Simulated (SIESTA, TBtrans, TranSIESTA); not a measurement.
# Green-function transport: Pt chain with one bond drawn out by 2.0 Å, part 3 of 5

Wanted: T(E) and the current-voltage curve of Pt chain with one bond drawn out by 2.0 Å. The current runs along the third cell vector; the first and last atoms are layers of the leads.

SIESTA 5.4.2, TranSIESTA 5.4.2 and TBtrans 5.4.2; LDA, numerical atomic orbitals (DZP), PseudoDojo norm-conserving files converted to PSML; Green functions with half-infinite leads (the session's first sound run).

So far, transmission at the Fermi level: step 4 (transmission at zero bias) 0.183. Also open channels of the lead: step 4 4.00.

## Step 5: The open system under bias, case first run, bias 0.1 V

This step: LDA, numerical atomic orbitals (DZP), PseudoDojo norm-conserving files converted to PSML; open system by non-equilibrium Green functions (TranSIESTA 5.4.2).

The lower lead's level is set to +0.05 eV and the upper one's to -0.05 eV. The run starts from the density of the voltage before, since a large jump in bias often fails to converge.

The input, DEV.fdf:

```
SystemLabel DEV
NumberOfAtoms 12
NumberOfSpecies 1
%block ChemicalSpeciesLabel
  1 78 Pt
%endblock ChemicalSpeciesLabel
LatticeConstant 1.0 Ang
%block LatticeVectors
  9.000000 0.000000 0.000000
  0.000000 9.000000 0.000000
  0.000000 0.000000 30.800000
%endblock LatticeVectors
AtomicCoordinatesFormat Ang
%block AtomicCoordinatesAndAtomicSpecies
  4.500000 4.500000 1.200000 1
  4.500000 4.500000 3.600000 1
  4.500000 4.500000 6.000000 1
  4.500000 4.500000 8.400000 1
  4.500000 4.500000 10.800000 1
  4.500000 4.500000 13.200000 1
  4.500000 4.500000 17.600000 1
  4.500000 4.500000 20.000000 1
  4.500000 4.500000 22.400000 1
  4.500000 4.500000 24.800000 1
  4.500000 4.500000 27.200000 1
  4.500000 4.500000 29.600000 1
%endblock AtomicCoordinatesAndAtomicSpecies
XC.Functional LDA
XC.Authors PW92
PAO.BasisSize DZP
PAO.EnergyShift 0.01 Ry
PAO.SplitNorm 0.15
Mesh.Cutoff 300 Ry
ElectronicTemperature 300 K
Spin non-polarized
MaxSCFIterations 120
SCF.MustConverge true
SCF.DM.Tolerance 0.002
SCF.H.Tolerance 0.03 eV
TS.SCF.DM.Tolerance 0.0001
TS.SCF.H.Tolerance 3.675e-04 Ry
SCF.Mixer.Method Pulay
SCF.Mixer.Weight 0.1
SCF.Mixer.History 4
WriteMullikenPop 1
%block kgrid.MonkhorstPack
  1 0 0 0.0
  0 1 0 0.0
  0 0 5 0.0
%endblock kgrid.MonkhorstPack
%block TS.Elecs
  Left
  Right
%endblock TS.Elecs
%block TS.Elec.Left
  HS ELEC.TSHS
  DM-init bulk
  chemical-potential Left
  semi-inf-direction -A3
  electrode-position 1
  bulk true
  Eta 0.0001 eV
  Out-of-core true
  tbt.Out-of-core false
%endblock TS.Elec.Left
%block TS.Elec.Right
  HS ELEC.TSHS
  DM-init bulk
  chemical-potential Right
  semi-inf-direction +A3
  electrode-position end -1
  bulk true
  Eta 0.0001 eV
  Out-of-core true
  tbt.Out-of-core false
%endblock TS.Elec.Right
%block TS.ChemPots
  Left
  Right
%endblock TS.ChemPots
%block TS.ChemPot.Left
  mu V/2
  contour.eq
    begin
      C-Left
      T-Left
    end
%endblock TS.ChemPot.Left
%block TS.Contour.C-Left
  part circle
  from -120.0 eV + V/2 to -10 kT + V/2
  points 40
  method g-legendre
%endblock TS.Contour.C-Left
%block TS.Contour.T-Left
  part tail
  from prev to inf
  points 10
  method g-fermi
%endblock TS.Contour.T-Left
%block TS.ChemPot.Right
  mu -V/2
  contour.eq
    begin
      C-Right
      T-Right
    end
%endblock TS.ChemPot.Right
%block TS.Contour.C-Right
  part circle
  from -120.0 eV - V/2 to -10 kT - V/2
  points 40
  method g-legendre
%endblock TS.Contour.C-Right
%block TS.Contour.T-Right
  part tail
  from prev to inf
  points 10
  method g-fermi
%endblock TS.Contour.T-Right
TS.Elecs.Neglect.Principal true
TS.Contours.Eq.Pole 2.5 eV
%block TS.Contours.nEq
  neq
%endblock TS.Contours.nEq
%block TS.Contour.nEq.neq
  part line
  from -|V|/2 - 5 kT to |V|/2 + 5 kT
  delta 0.02 eV
  method mid-rule
%endblock TS.Contour.nEq.neq
SaveElectrostaticPotential true
DM.UseSaveDM true
SolutionMethod transiesta
TS.Voltage 0.1 eV
TS.SCF.dQ.Converge false
TS.Contours.nEq.Eta 0.005 eV
```

Run with:

```sh
$ OMP_NUM_THREADS=1 mpirun -n 4 siesta DEV.fdf > main.scf0.1.out
```

The program printed:

```text
[set-up: chosen lines alone; mixer, timer, moment and ruler lines and repeats of a warning are left out throughout]
                           *  WELCOME TO SIESTA  *
reinit: Reading from file DEV.fdf
reinit: System Label: DEV
Semicore shell(s) with  8 electrons included in the valence for Pt
# WARNING: This information might be incomplete!
siesta: System type = chain
initatomlists: Number of atoms, orbitals, and projectors:     12   228   384
redata: Spin configuration                          = none
redata: Mesh Cutoff                                 =   300.0000 Ry
redata: Max. number of SCF Iter                     =      120
Total number of electrons:   216.000000
siesta: k-grid: Number of k-points = 3
ts: Voltage                                         =    0.1000 Volts
ts: Electronic temperature                          =  300.000000 K
ts: Solution method                                 =    BTD
ts:           >> Electrodes <<
ts: >> Left
ts:   Semi-infinite direction for electrode         = negative wrt. E3
ts:   Chemical shift                                =    0.050000 eV
ts:   Electronic temperature                        =  300.000000 K
ts:   Bulk H, S in electrode region                 =    T
ts: >> Right
ts:   Semi-infinite direction for electrode         = positive wrt. E3
ts:   Chemical shift                                =   -0.050000 eV
ts:   Electronic temperature                        =  300.000000 K
ts:   Bulk H, S in electrode region                 =    T
ts:            >> Residual contour <<
ts:    Number of poles                              =   16
ts:    Number of poles                              =   16
ts:          >> Equilibrium contour <<
ts:         >> non-Equilibrium contour <<
 Left principal cell is perfect!
 Right principal cell is perfect!
Attempting to read DM, EDM from TSDE file... Succeeded...
                     *  WELCOME TO TRANSIESTA  *
InitMesh: MESH = 96 x 96 x 324 = 2985984
InitMesh: Mesh cutoff (required, used) =   300.000   305.837 Ry
[...]
transiesta: Charge distribution, target =    216.00000
Total charge                  [Q]  :    215.97005
Device                        [D]  :     71.15677
Left                          [E1] :    71.24045
Left                 / device [C1] :     0.78641
Right                         [E2] :    71.24045
Right                / device [C2] :     0.78642
Other                         [O]  :      0.75955
Excess charge                [dQ]  : -2.99548E-02
ts-q:         D        E1        C1        E2        C2         dQ
ts-q:    71.203    71.240     0.788    71.240     0.783  0.138E-01
[...]
iscf     Eharris(eV)        E_KS(eV)     FreeEng(eV)     dDmax    Ef(eV) dHmax(eV)
ts-scf:    1   -52436.663774   -52437.461251   -52437.461251  0.068790 -5.564676  3.005436
ts-q:    67.218    71.240     0.767    71.240     0.777 -0.400E+01
ts-scf:    2   -51963.935605   -52290.474250   -52290.474250  1.562542 -5.564676 78.991707
ts-q:    72.301    71.240     0.784    71.240     0.775  0.110E+01
ts-scf:    3   -52440.698444   -52439.935653   -52439.935653  1.560904 -5.564676 13.913253
ts-q:    71.342    71.240     0.785    71.240     0.785  0.153E+00
ts-scf:    4   -52433.426438   -52438.462220   -52438.462220  0.205819 -5.564676  3.237104
ts-q:    71.288    71.240     0.787    71.240     0.786  0.101E+00
ts-scf:    5   -52438.194900   -52438.330889   -52438.330889  0.018527 -5.564676  2.425050
ts-q:    71.245    71.240     0.788    71.240     0.785  0.581E-01
ts-scf:    6   -52438.065954   -52438.208200   -52438.208200  0.024835 -5.564676  1.393409
ts-q:    71.150    71.240     0.788    71.240     0.786 -0.360E-01
ts-scf:    7   -52437.236089   -52437.749378   -52437.749378  0.029965 -5.564676  0.090235
ts-q:    71.160    71.240     0.788    71.240     0.786 -0.258E-01
ts-scf:    8   -52437.842919   -52437.795315   -52437.795315  0.002614 -5.564676  0.081252
ts-q:    71.160    71.240     0.787    71.240     0.786 -0.262E-01
ts-scf:    9   -52437.757586   -52437.776478   -52437.776478  0.001909 -5.564676  0.062767
ts-q:    71.158    71.240     0.787    71.240     0.786 -0.287E-01
ts-scf:   10   -52437.746416   -52437.761711   -52437.761711  0.000639 -5.564676  0.034581
ts-q:    71.157    71.240     0.787    71.240     0.786 -0.303E-01
ts-scf:   11   -52437.716064   -52437.739057   -52437.739057  0.001675 -5.564676  0.017876
ts-q:    71.159    71.240     0.787    71.240     0.786 -0.281E-01
ts-scf:   12   -52437.775886   -52437.757286   -52437.757286  0.000830 -5.564676  0.033805
ts-q:    71.156    71.240     0.787    71.240     0.786 -0.305E-01
ts-scf:   13   -52437.720302   -52437.739046   -52437.739046  0.000716 -5.564676  0.014369
ts-q:    71.157    71.240     0.787    71.240     0.786 -0.299E-01
ts-scf:   14   -52437.751012   -52437.744969   -52437.744969  0.000262 -5.564676  0.004583
ts-q:    71.157    71.240     0.787    71.240     0.786 -0.299E-01
ts-scf:   15   -52437.747617   -52437.746296   -52437.746296  0.000194 -5.564676  0.003564
ts-q:    71.157    71.240     0.787    71.240     0.786 -0.298E-01
ts-scf:   16   -52437.748407   -52437.747343   -52437.747343  0.000055 -5.564676  0.001930
SCF Convergence by DM+H criterion
max |DM_out - DM_in|         :     0.0000551199
max |H_out - H_in|      (eV) :     0.0019296562
     Q(TS) - Q(dev)          :    -0.0298254038
SCF cycle converged after 16 iterations
[...]
siesta: E_KS(eV) =           -42603.1700
[...]
Max    1.818408    constrained
[...]
Max    1.818408    constrained
[...]
transiesta: Charge distribution, target =    216.00000
Total charge                  [Q]  :    215.97017
Device                        [D]  :     71.15697
Left                          [E1] :    71.24045
Left                 / device [C1] :     0.78698
Right                         [E2] :    71.24045
Right                / device [C2] :     0.78577
Other                         [O]  :      0.75955
Excess charge                [dQ]  : -2.98254E-02
[...]
siesta: Final energy (eV):
siesta:  Band Struct. =   -7431.422525
siesta:       Kinetic =   12215.967882
siesta:       Hartree =   30895.923561
siesta:         Edftu =       0.000000
siesta:       Eso     =       0.000000
siesta:    Ext. field =       0.000000
siesta:         Exch. =   -7065.794561
siesta:         Corr. =    -619.364774
siesta:     Bulk bias =       0.000000
siesta:   Exch.-corr. =   -7685.159335
siesta:  Ion-electron =  -75915.315810
siesta:       Ion-ion =   -2114.586339
siesta:       Ekinion =       0.000000
siesta: D3 dispersion =       0.000000
siesta:         Total =  -42603.170041
ts:         E-dN  =       0.028464
ts:     Band Stru =   -2473.108975
ts:       Kinetic =    4082.571473
ts:      Ion-elec =  -77616.496704
ts:         Total =  -52437.747343
siesta:         Fermi =      -5.564676
siesta: Atomic forces (eV/Ang):
siesta:      1    0.000000   -0.000000   -0.044400
siesta:      2   -0.000000   -0.000000   -0.006711
siesta:      3    0.000000    0.000000    0.219281
siesta:      4   -0.000000    0.000000    0.868756
siesta:      5   -0.000000   -0.000000   -0.524758
siesta:      6    0.000000    0.000000   -1.806590
siesta:      7   -0.000000   -0.000000    1.818408
siesta:      8    0.000000   -0.000000    0.498560
siesta:      9    0.000000    0.000000   -0.814321
siesta:     10   -0.000000   -0.000000   -0.208661
siesta:     11    0.000000   -0.000000    0.008571
siesta:     12   -0.000000    0.000000   -0.041139
siesta: ----------------------------------------
siesta:    Tot    0.000000   -0.000000   -0.033005
[...]
WARNING: BASIS_ENTHALPY and BASIS_HARRIS_ENTHALPY files are deprecated. They will be removed in future releases.
[...]
Mulliken Atomic Populations:
Atom #   charge [q] valence [e]  Species
     1    -0.000000   18.000000  Pt
     2    -0.000000   18.000000  Pt
     3    -0.000873   18.000873  Pt
     4    -0.012842   18.012842  Pt
     5    -0.040232   18.040232  Pt
     6     0.062039   17.937961  Pt
     7     0.073083   17.926917  Pt
     8    -0.038240   18.038240  Pt
     9    -0.012283   18.012283  Pt
    10    -0.000827   18.000827  Pt
    11     0.000000   18.000000  Pt
    12     0.000000   18.000000  Pt
--------------------
 Total     0.029825
[...]
dhscf: Vacuum level (max, mean) =    0.202636    0.002298 eV
[...]
Job completed
Job completed
```

Wall time 8.1 s (4 MPI ranks of Arm Neoverse V2, shared host); peak memory 0.93 GiB.

This step gave:

```yaml
excess_charge_of_the_open_region: -0.0298 e
```

Electrostatic, mean over the points within 1.5 Å of the atoms' projections. Table of potential energy less that at 0 V, bias 0.1 V by z:

```
z (Å)  potential energy less that at 0 V, bias 0.1 V (eV)
    0                                              0.0500
    1                                              0.0492
    2                                              0.0484
    3                                              0.0476
    4                                              0.0469
    5                                              0.0463
    6                                              0.0459
    7                                              0.0461
    8                                              0.0474
    9                                              0.0494
   10                                              0.0500
   11                                              0.0449
   12                                              0.0435
   13                                              0.0523
   14                                              0.0471
   15                                              0.0166
   16                                             -0.0208
   17                                             -0.0481
   18                                             -0.0505
   19                                             -0.0432
   20                                             -0.0456
   21                                             -0.0498
   22                                             -0.0494
   23                                             -0.0472
   24                                             -0.0461
   25                                             -0.0461
   26                                             -0.0466
   27                                             -0.0472
   28                                             -0.0480
   29                                             -0.0488
   30                                             -0.0496
```

The open region is not held to a fixed charge; it ends 0.030 electron under neutrality, which is small.

## Step 6: Transmission and current under bias, case first run, bias 0.1 V

This step: LDA, numerical atomic orbitals (DZP), PseudoDojo norm-conserving files converted to PSML; open system by non-equilibrium Green functions (TBtrans 5.4.2).

The transmission is formed anew from the Hamiltonian under bias, and the current is its integral weighted by the difference of the leads' Fermi functions.

The input, TBT.fdf:

```
TS.Voltage 0.1 eV
%block TBT.k
  1 0 0 0.0
  0 1 0 0.0
  0 0 1 0.0
%endblock TBT.k
%block TBT.Contour.line
  from -2.0125 eV to 2.0125 eV
  delta 0.025 eV
  method mid-rule
%endblock TBT.Contour.line
TBT.T.Bulk true
TBT.DOS.Gf true
TBT.T.Eig 3
TBT.Elecs.Eta 0.0001 eV
TBT.DOS.A true
TBT.Current.Orb true
%include DEV.fdf
```

Run with:

```sh
$ OMP_NUM_THREADS=1 mpirun -n 4 tbtrans TBT.fdf > main.tbt0.1.out
```

The program printed:

```text
[set-up: chosen lines alone; mixer, timer, moment and ruler lines and repeats of a warning are left out throughout]
                           *  WELCOME TO TBtrans  *
reinit: Reading from file TBT.fdf
reinit: System Label: DEV
tbt: Number of transport k-points = 1
tbt: Electronic temperature (reference)             =  300.0000 K
tbt: Voltage                                        =    0.1000 Volts
tbt:           >> Electrodes <<
tbt: >> Left
tbt:   Chemical shift                               =    0.050000 eV
tbt:   Electronic temperature                       =  300.000000 K
tbt:   Electrode self-energy imaginary Eta          =  0.1000E-03 eV
tbt: >> Right
tbt:   Chemical shift                               =   -0.050000 eV
tbt:   Electronic temperature                       =  300.000000 K
tbt:   Electrode self-energy imaginary Eta          =  0.1000E-03 eV
ts:              >> TBtrans contour <<
 Left principal cell is perfect!
 Right principal cell is perfect!
Region (4): [A]-device
  [ 5 -- 8 ]
  [ 1 -- 4 ]
  [ 5 -- 6 ]
  [ 9 -- 12 ]
  [ 7 -- 8 ]
Region (4): [TRI] device region
tbt: [memory] sum of electrode and sparse: 924.977 kB
tbt: Estimated file size of DEV.TBT.nc: 2.192 MB
[...]
Currents (ensure entire Fermi function window):
Left -> Right, V [V] / I [A]: 0.100000     V / 0.707374E-06 A
Left -> Right, V [V] / P [W]: 0.100000     V / -.340078E-07 W
```

It took 2.4 s on 4 MPI ranks; peak memory 0.19 GiB.

Numbers from this step:

```
transmission at the Fermi level : 0.1827
current                         : 1.41e-6 A, both spins
```

One spin; bias 0.1 V. Transmission against energy, zero at the mean Fermi level:

```
energy (eV)  transmission
     -2.000        0.0209
     -1.800        0.0252
     -1.600        0.0436
     -1.400        0.0700
     -1.200        0.0796
     -1.000        0.0903
     -0.800         0.103
     -0.600         0.118
     -0.400         0.137
     -0.200         0.159
      0.000         0.183
      0.200         0.203
      0.400         0.214
      0.600         0.224
      0.800         0.232
      1.000         0.244
      1.200         0.257
      1.400         0.272
      1.600         0.290
      1.800         0.310
      2.000         0.333
```

The current is 1.41 μA for both spins, so I/V is 0.183 G0. TBtrans prints one spin, half of that. By hand: Landauer's sum over the window from -0.05 to 0.05 eV: T at five even points is 0.177, 0.180, 0.183, 0.186, 0.188, Simpson's rule gives a mean of 0.183, and I ≈ 77.48 µS × 0.183 × 0.1 V = 1.42 μA, with sharp Fermi edges.

## Step 7: Self-consistent junction under bias, case first run, bias 0.2 V

This step: LDA, numerical atomic orbitals (DZP), PseudoDojo norm-conserving files converted to PSML; open system by non-equilibrium Green functions (TranSIESTA 5.4.2).

The bias moves on to 0.2 V from the last converged density.

Edit DEV.fdf of step 5 so:

```diff
@@ -134,3 +134,3 @@
 SolutionMethod transiesta
-TS.Voltage 0.1 eV
+TS.Voltage 0.2 eV
 TS.SCF.dQ.Converge false
```

Run with:

```sh
$ OMP_NUM_THREADS=1 mpirun -n 4 siesta DEV.fdf > main.scf0.2.out
```

The program printed:

```text
[...]
initatomlists: Number of atoms, orbitals, and projectors:     12   228   384
siesta: k-grid: Number of k-points = 3
ts: Voltage                                         =    0.2000 Volts
Attempting to read DM, EDM from TSDE file... Succeeded...
InitMesh: MESH = 96 x 96 x 324 = 2985984
[...]
iscf     Eharris(eV)        E_KS(eV)     FreeEng(eV)     dDmax    Ef(eV) dHmax(eV)
[...]
ts-scf:   12   -52437.769786   -52437.752807   -52437.752807  0.000706 -5.564676  0.024638
ts-q:    71.156    71.240     0.787    71.240     0.785 -0.308E-01
[...]
ts-q:    71.157    71.240     0.788    71.240     0.785 -0.299E-01
ts-scf:   15   -52437.743243   -52437.742534   -52437.742534  0.000071 -5.564676  0.004007
[...]
SCF Convergence by DM+H criterion
max |DM_out - DM_in|         :     0.0000706413
max |H_out - H_in|      (eV) :     0.0040073350
     Q(TS) - Q(dev)          :    -0.0298745694
SCF cycle converged after 15 iterations
Total charge                  [Q]  :    215.97013
Excess charge                [dQ]  : -2.98746E-02
siesta:         Total =  -42603.165232
siesta:         Fermi =      -5.564676
dhscf: Vacuum level (max, mean) =    0.252636    0.002229 eV
Job completed
```

Run time: 7.8 s. Hardware: 4 MPI ranks; peak memory 1 GiB.

Electrostatic, mean over the points within 1.5 Å of the atoms' projections. Potential energy less that at 0 V, bias 0.2 V against z:

```
z (Å)  potential energy less that at 0 V, bias 0.2 V (eV)
    0                                              0.1000
    1                                              0.0984
    2                                              0.0967
    3                                              0.0951
    4                                              0.0936
    5                                              0.0924
    6                                              0.0916
    7                                              0.0917
    8                                              0.0943
    9                                              0.0982
   10                                              0.0994
   11                                              0.0894
   12                                              0.0863
   13                                               0.104
   14                                              0.0926
   15                                              0.0314
   16                                             -0.0433
   17                                             -0.0979
   18                                              -0.102
   19                                             -0.0870
   20                                             -0.0918
   21                                             -0.0994
   22                                             -0.0988
   23                                             -0.0944
   24                                             -0.0923
   25                                             -0.0924
   26                                             -0.0932
   27                                             -0.0945
   28                                             -0.0961
   29                                             -0.0977
   30                                             -0.0993
```

The open region is not held to a fixed charge; it ends 0.030 electron under neutrality, which is small.

(Continued in part 4 of 5.)

[Logs are printed without paths, hosts, clocks, repeated set-up lines and the standing remarks that a program may print on its own settings, such as how far it seeks lower states.]

[Hosts, paths, dates, database ids (printed as entryN), source tags and the programs' standing remarks are cut or masked in the printed files.]

[The hand estimate by Mott's formula is printed only where it lies within 25 % of the full integral.]
